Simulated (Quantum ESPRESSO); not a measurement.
# Band extrema and thermoelectric coefficients of AlIn3As4 (ordered alloy, x = 0.75, cubic ordering, run in its primitive cell, cell built by hand), part 4 of 7

Wanted: the gap, valleys, effective masses and constant-relaxation-time transport of AlIn3As4 (ordered alloy, x = 0.75, cubic ordering, run in its primitive cell, cell built by hand).

Quantum ESPRESSO 7.5; DFT PBEsol, scalar-relativistic, plane waves, GBRV ultrasoft pseudopotentials.

So far, gap on the ground-state mesh (eV): step 2 (a first look on a coarse mesh) 0.152; step 3 (relaxing the structure) 0.207. The relaxed cell has a = 5.969 Å (conventional setting).

The structure was built from a prototype and need not be the compound's stable phase.

## 5. Bands over the whole zone

Transport needs the bands over the whole zone. They are solved at fixed density on 8×8×8 points, with empty bands.

Input file nscf.in:

```
 &control
  verbosity = 'high'
    calculation='nscf',
    prefix='x',
    outdir='./tmp',
    pseudo_dir='./pseudo',
 /
 &system
  nbnd = 45
    ibrav=0,
    nat=8,
    ntyp=3,
    ecutwfc=40.0,
    ecutrho=240.0,
    occupations='smearing',
    smearing='gaussian',
    degauss=0.002,
 /
 &electrons
  diago_full_acc = .true.
  diago_thr_init = 1.0d-9
    conv_thr=1.0d-12,
    mixing_beta=0.7,
    electron_maxstep=100,
 /
ATOMIC_SPECIES
 In    114.8180  In.upf
 Al     26.9815  Al.upf
 As     74.9216  As.upf
CELL_PARAMETERS angstrom
     5.968711049    0.000000000    0.000000000
     0.000000000    5.968711049    0.000000000
     0.000000000    0.000000000    5.968711049
ATOMIC_POSITIONS crystal
 In     0.000000000   0.000000000   0.500000000
 In     0.000000000   0.500000000   0.000000000
 In     0.500000000   0.000000000   0.000000000
 Al     0.500000000   0.500000000   0.500000000
 As     0.260471011   0.260471011   0.739528989
 As     0.260471011   0.739528989   0.260471011
 As     0.739528989   0.260471011   0.260471011
 As     0.739528989   0.739528989   0.739528989
K_POINTS automatic
 8 8 8 0 0 0
```

Run with:

```bash
$ OMP_NUM_THREADS=1 mpirun -n 4 pw.x -nk 4 -in nscf.in > nscf.out
```

What it wrote:

```text
[banner, memory and clock lines left out]
Program PWSCF v.7.5

     Atomic positions and unit cell read from directory:
     ./tmp/x.save/

     Message from routine setup:
     using ibrav=0 with symmetry is DISCOURAGED, use correct ibrav instead

     G-vector sticks info

     bravais-lattice index     =            0
     lattice parameter (alat)  =      11.2792  a.u.
     unit-cell volume          =    1434.9549 (a.u.)^3
     number of atoms/cell      =            8
     number of atomic types    =            3
     number of electrons       =        62.00
     number of Kohn-Sham states=           45
     kinetic-energy cutoff     =      40.0000  Ry
     charge density cutoff     =     240.0000  Ry
     Exchange-correlation= SLA  PW   PSX  PSC
                           (   1   4  10   8   0   0   0)

     celldm(1)=  11.279229  celldm(2)=   0.000000  celldm(3)=   0.000000
     celldm(4)=   0.000000  celldm(5)=   0.000000  celldm(6)=   0.000000

     crystal axes: (cart. coord. in units of alat)
               a(1) = (   1.000000   0.000000   0.000000 )
               a(2) = (   0.000000   1.000000   0.000000 )
               a(3) = (   0.000000   0.000000   1.000000 )

     reciprocal axes: (cart. coord. in units 2 pi/alat)
               b(1) = (  1.000000  0.000000  0.000000 )
               b(2) = (  0.000000  1.000000  0.000000 )
               b(3) = (  0.000000  0.000000  1.000000 )

     PseudoPot. # 1 for In read from file:
     ./pseudo/In.upf
     Pseudo is Ultrasoft + core correction, Zval = 13.0
     Using radial grid of  889 points,  6 beta functions with:
                l(1) =   0
                l(2) =   0
                l(3) =   1
                l(4) =   1
                l(5) =   2
                l(6) =   2
     Q(r) pseudized with  6 coefficients,  rinner =    1.400   1.400   1.400
                                                       1.400   1.400

     PseudoPot. # 2 for Al read from file:
     ./pseudo/Al.upf
     Pseudo is Ultrasoft + core correction, Zval =  3.0
     Using radial grid of  893 points,  3 beta functions with:
                l(1) =   0
                l(2) =   1
                l(3) =   2
     Q(r) pseudized with  8 coefficients,  rinner =    0.900   0.900   0.900
                                                       0.900   0.900

     PseudoPot. # 3 for As read from file:
     ./pseudo/As.upf
     Pseudo is Ultrasoft + core correction, Zval =  5.0
     Using radial grid of  875 points,  6 beta functions with:
                l(1) =   0
                l(2) =   0
                l(3) =   1
                l(4) =   1
                l(5) =   2
                l(6) =   2
     Q(r) pseudized with  8 coefficients,  rinner =    1.300   1.300   1.300
                                                       1.300   1.300

     atomic species   valence    mass     pseudopotential
     In               13.00   114.81800     In( 1.00)
     Al                3.00    26.98150     Al( 1.00)
     As                5.00    74.92160     As( 1.00)

     24 Sym. Ops. (no inversion) found

   Cartesian axes

     site n.     atom                  positions (alat units)
         1        In     tau(   1) = (   0.0000000   0.0000000   0.5000000  )
         2        In     tau(   2) = (   0.0000000   0.5000000   0.0000000  )
         3        In     tau(   3) = (   0.5000000   0.0000000   0.0000000  )
         4        Al     tau(   4) = (   0.5000000   0.5000000   0.5000000  )
         5        As     tau(   5) = (   0.2604710   0.2604710   0.7395290  )
         6        As     tau(   6) = (   0.2604710   0.7395290   0.2604710  )
         7        As     tau(   7) = (   0.7395290   0.2604710   0.2604710  )
         8        As     tau(   8) = (   0.7395290   0.7395290   0.7395290  )

   Crystallographic axes

     site n.     atom                  positions (cryst. coord.)
         1        In     tau(   1) = (  0.0000000  0.0000000  0.5000000  )
         2        In     tau(   2) = (  0.0000000  0.5000000  0.0000000  )
         3        In     tau(   3) = (  0.5000000  0.0000000  0.0000000  )
         4        Al     tau(   4) = (  0.5000000  0.5000000  0.5000000  )
         5        As     tau(   5) = (  0.2604710  0.2604710  0.7395290  )
         6        As     tau(   6) = (  0.2604710  0.7395290  0.2604710  )
         7        As     tau(   7) = (  0.7395290  0.2604710  0.2604710  )
         8        As     tau(   8) = (  0.7395290  0.7395290  0.7395290  )

     number of k points=    35  Gaussian smearing, width (Ry)=  0.0020
                       cart. coord. in units 2pi/alat
        k(    1) = (   0.0000000   0.0000000   0.0000000), wk =   0.0039062
        k(    2) = (   0.0000000   0.0000000   0.1250000), wk =   0.0234375
        k(    3) = (   0.0000000   0.0000000   0.2500000), wk =   0.0234375
        k(    4) = (   0.0000000   0.0000000   0.3750000), wk =   0.0234375
        k(    5) = (   0.0000000   0.0000000  -0.5000000), wk =   0.0117188
        k(    6) = (   0.0000000   0.1250000   0.1250000), wk =   0.0468750
        [...]

                       cryst. coord.
        k(    1) = (   0.0000000   0.0000000   0.0000000), wk =   0.0039062
        k(    2) = (   0.0000000   0.0000000   0.1250000), wk =   0.0234375
        k(    3) = (   0.0000000   0.0000000   0.2500000), wk =   0.0234375
        k(    4) = (   0.0000000   0.0000000   0.3750000), wk =   0.0234375
        k(    5) = (   0.0000000   0.0000000  -0.5000000), wk =   0.0117188
        k(    6) = (   0.0000000   0.1250000   0.1250000), wk =   0.0468750
        [...]

     Dense  grid:    90087 G-vectors     FFT dimensions: (  60,  60,  60)

     Smooth grid:    49029 G-vectors     FFT dimensions: (  45,  45,  45)

     Dynamical RAM for                 wfc:       4.21 MB

     Dynamical RAM for     wfc (w. buffer):       4.21 MB

     Dynamical RAM for           str. fact:       4.12 MB

     Dynamical RAM for           local pot:       0.00 MB

     Dynamical RAM for          nlocal pot:      12.63 MB

     Dynamical RAM for                qrad:       3.73 MB

     Dynamical RAM for          rho,v,vnew:       9.07 MB

     Dynamical RAM for           G-vectors:       5.53 MB

     Dynamical RAM for          h,s,v(r/c):       0.37 MB

     Dynamical RAM for          <psi|beta>:       0.09 MB

     Dynamical RAM for                 psi:       8.42 MB

     Dynamical RAM for                hpsi:       8.42 MB

     Dynamical RAM for                spsi:       8.42 MB

     Dynamical RAM for      wfcinit/wfcrot:       8.46 MB

     Dynamical RAM for           addusdens:      66.32 MB

     The potential is recalculated from file :
     ./tmp/x.save/charge-density

     Starting wfcs are   47 randomized atomic wfcs

     Band Structure Calculation
     Davidson diagonalization with overlap

     Computing kpt #:     1  of     9 on this pool

     Computing kpt #:     2  of     9 on this pool

     Computing kpt #:     3  of     9 on this pool

     Computing kpt #:     4  of     9 on this pool

     Computing kpt #:     5  of     9 on this pool

     Computing kpt #:     6  of     9 on this pool

     Computing kpt #:     7  of     9 on this pool

     Computing kpt #:     8  of     9 on this pool

     Computing kpt #:     9  of     9 on this pool

     ethr =  1.00E-09,  avg # of iterations = 49.4

     End of band structure calculation

          k = 0.0000 0.0000 0.0000 (  6043 PWs)   bands (ev):

    -8.3237  -8.3237  -8.3237  -8.1606  -8.1606  -8.1606  -8.1168  -8.1041
    -8.1041  -8.1041  -8.0805  -8.0805  -8.0623  -8.0623  -8.0292  -5.8005
    -3.8157  -3.8157  -3.8157   0.2960   0.2960   0.3102   3.6546   3.6546
     3.6546   3.8531   3.8531   3.8531   5.9919   5.9919   5.9919   6.1991
     7.5606   7.5606   7.5606   7.7660   7.7660   8.6791  10.0135  10.0135
    10.0135  13.6594  15.1984  15.1984  15.1984

          k = 0.0000 0.0000 0.1250 (  6143 PWs)   bands (ev):

    -8.3217  -8.3217  -8.3205  -8.1667  -8.1603  -8.1603  -8.1152  -8.1084
    -8.1084  -8.1048  -8.0805  -8.0786  -8.0642  -8.0623  -8.0310  -5.7469
    -3.9385  -3.8088  -3.8088   0.3232   0.3241   0.4824   3.5579   3.5994
     3.5994   3.7053   3.8594   3.8594   5.1561   5.8722   5.8722   7.0111
     7.6192   7.7891   7.7891   7.9121   8.0511   8.8719   9.8002  10.2343
    10.2343  13.9744  14.4721  14.5968  14.5968

          k = 0.0000 0.0000 0.2500 (  6135 PWs)   bands (ev):

    -8.3155  -8.3155  -8.3111  -8.1821  -8.1588  -8.1588  -8.1191  -8.1191
    -8.1097  -8.1057  -8.0798  -8.0730  -8.0684  -8.0622  -8.0351  -5.5894
    -4.2459  -3.7918  -3.7918   0.3731   0.3938   0.9616   3.3359   3.3867
     3.4040   3.4040   4.0011   4.0011   4.2515   5.5403   5.5403   7.6134
     7.9850   8.2945   8.4433   8.4433   8.7808   9.3231   9.4298  10.8026
    10.8026  13.3557  13.3557  13.4124  13.8108

          k = 0.0000 0.0000 0.3750 (  6166 PWs)   bands (ev):

    -8.3090  -8.3090  -8.2991  -8.1998  -8.1547  -8.1547  -8.1330  -8.1330
    -8.1065  -8.1029  -8.0798  -8.0736  -8.0666  -8.0617  -8.0409  -5.3382
    -4.6290  -3.7747  -3.7747   0.4260   0.4730   1.6168   3.0821   3.1005
     3.2194   3.2194   3.4368   4.2619   4.2619   5.1181   5.1181   7.9049
     8.4400   8.7850   8.8970   9.3894   9.3894   9.7260  10.2234  11.5663
    11.5663  12.0190  12.0190  12.6471  12.6538

     [... levels at further points cut ...]
          k =-0.5000-0.5000-0.5000 (  6152 PWs)   bands (ev):

    -8.3338  -8.2619  -8.2619  -8.2619  -8.1572  -8.1572  -8.1572  -8.1461
    -8.1461  -8.0780  -8.0780  -8.0780  -8.0467  -8.0467  -8.0467  -4.3837
    -4.3837  -4.3837  -4.2516   0.2588   0.2588   0.2588   0.5306   4.8077
     4.8077   4.8077   5.2380   5.2380   5.2380   5.2990   5.2990   7.0584
     7.0584   7.0584   7.4009  10.3012  10.3012  10.6071  10.6071  10.6071
    10.9991  10.9991  10.9991  12.8563  12.8563

     the Fermi energy is     6.0980 ev
     (compare with:     6.0974 eV, computed in scf)

     XML data file, pseudopotentials, collected wavefunctions
```

It took 57 s on 4 MPI ranks of Arm Neoverse V1, shared host; peak memory 0.13 GiB; 3.7 min of CPU time.

Numbers from this step:

| Item | Value |
| --- | --- |
| gap on the band mesh | 0.2072 eV |

[end of part 4 of 7]

[Launcher and loader lines and one remark on files are left out of these logs.]

[Logs are printed without paths, hosts, clocks, repeated set-up lines and the standing remarks that a program may print on its own settings, such as how far it seeks lower states.]

[Hosts, paths, dates, database ids (printed as entryN), source tags and the programs' standing remarks are cut or masked in the printed files.]
